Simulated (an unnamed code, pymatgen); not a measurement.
# TlNi₂P₂: calculated diffraction lines

Space group I4/mmm (no. 139), a = 4.0084 Å, c = 9.1876 Å.

```
site  atom    x    y       z
  2a    Tl    0    0       0
  4d    Ni  1/2    0     1/4
  4e     P  1/2  1/2  0.1313
```

A made-up structure: cell and coordinates come from a PBEsol relaxation of a made-up starting structure.

Give the powder pattern for neutrons of λ = 1.1545 Å, 2θ from 1° to 70° (lines of intensity 2 or more; no thermal factor).

```csv
2θ (°),d (Å),I,hkl
14.437,4.5938,17.4,002
27.443,2.4336,35.4,103
27.691,2.4122,100.0,112
29.111,2.2969,10.3,004
33.479,2.0042,67.4,200
36.629,1.8370,11.6,202
37.747,1.7845,33.2,114
40.434,1.6704,12.7,105
43.817,1.5471,29.9,213
44.946,1.5101,18.7,204
48.073,1.4172,35.3,220
50.461,1.3542,6.6,222
50.741,1.3472,41.5,116
53.470,1.2832,15.8,215
56.244,1.2247,9.9,303
56.382,1.2219,56.5,312
56.642,1.2168,3.0,206
57.189,1.2061,12.6,224
60.348,1.1485,11.9,008
62.683,1.1098,28.4,314
64.575,1.0807,5.9,305
67.061,1.0450,15.2,323
67.420,1.0401,2.4,226
```

The strongest lines are 112 at 27.69°, 200 at 33.48° and 312 at 56.38°. These are simulated lines (pymatgen; kinematic powder neutron diffraction, constant wavelength, bound coherent scattering lengths of natural elements, Lorentz factor 1/(sin² θ cos θ), nuclear scattering alone).

Intensity goes as |F|² × multiplicity × Lorentz factor, with F = Σ b exp(−B s²) × Σ exp 2πi(hx + ky + lz) over the elements, s = sin θ/λ (b in fm):

| hkl | s (Å⁻¹) | Tl: b·T × phase sum | Ni: b·T × phase sum | P: b·T × phase sum | abs F | m | L | I |
| --- | --- | --- | --- | --- | --- | --- | --- | --- |
| 112 | 0.207 | 8.78 × (2.00) | 10.30 × (4.00) | 5.13 × (-0.32) | 57.1 | 8 | 18.0 | 100.0 |
| 215 | 0.390 | 8.78 × (2.00) | 10.30 × (0.00) | 5.13 × (2.22) | 28.9 | 16 | 5.5 | 15.8 |
| 202 | 0.272 | 8.78 × (2.00) | 10.30 × (-4.00) | 5.13 × (-0.32) | 25.3 | 8 | 10.7 | 11.6 |

For 112, |F| is 72 % of what all atoms in phase would give; for 202 it is 32 %.

Measured cost of the runs behind these results (TlNi2P2), all on 4 threads of Arm Neoverse N1, shared host:

| program | run | level | atoms | k-mesh | cutoff | wall time |
| --- | --- | --- | --- | --- | --- | --- |
| pymatgen | neutron powder pattern | – | – | – | – | 1.9 s |
| unnamed code | cell relaxation | PBEsol, spin-polarised | 5 | 10×10×10 | 420 eV | 2 min |

[Logs are printed without paths, hosts, clocks, repeated set-up lines and the standing remarks that a program may print on its own settings, such as how far it seeks lower states.]

[A formula made up here can match a known compound.]
